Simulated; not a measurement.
Lattice dynamics of CuN3 (built on the sites of a database entry of Sb3Au). It takes space group Im-3m (No. 229, cubic). The conventional cell has a = 3.898 Å, b = 3.898 Å, c = 3.898 Å, α = 90.00°, β = 90.00°, γ = 90.00°. Nearest to N lie 2 Cu at 1.95 Å and 4 N at 1.95 Å. Cu has 6 N at 1.95 Å nearest. Farther neighbours and most contacts between anions are not listed. The calculation used DFT LDA, scalar-relativistic, plane waves, PAW, with cutoff 420 eV, 16×16×16 k-mesh, 4×4×4 q-mesh, Methfessel-Paxton occupations, smearing width 0.2 eV in one of its runs. The space group (within 0.01 Å) is Im-3m, the volume per atom is 7.40 Å³ and the electronic character is no gap on this mesh. The highest optical mode at the zone centre (no LO-TO term) is 636 cm⁻¹ and the lowest optical zone-centre mode is -1167 cm⁻¹. The lowest mode on the q mesh (acoustic modes at Γ apart) is -1167 cm⁻¹, the highest frequency on the path or at a solved wavevector is 645 cm⁻¹ and for “imaginary modes on the 4×4×4 q mesh” the answer is yes. It took 2 runs, 12 min in all on 8 threads of Intel Xeon Platinum 8259CL at 2.50GHz (Skylake/Cascade Lake), shared host (the runs of this entry). Modes are clearly imaginary (beyond 10i cm⁻¹) at 7 of the 8 irreducible wavevectors, most at Γ (1166.6i cm⁻¹), so this structure is not a minimum of the energy. The optical modes at Γ span -1167 to 636 cm⁻¹ (negative means imaginary). The structure was built from a prototype and need not be the compound's stable phase. The program's warnings: vibrations at or below zero. With no gap, or one that is small against the smearing, the frequencies hang on the k mesh and the smearing, most of all near Kohn anomalies. The starting cell was built on a prototype and not taken from a measurement, so the phase need not exist. These are harmonic frequencies at zero temperature: anharmonic shifts, linewidths and thermal expansion are left out.

[Hosts, paths, dates, database ids (printed as entryN), source tags and the programs' standing remarks are cut or masked in the printed files.]
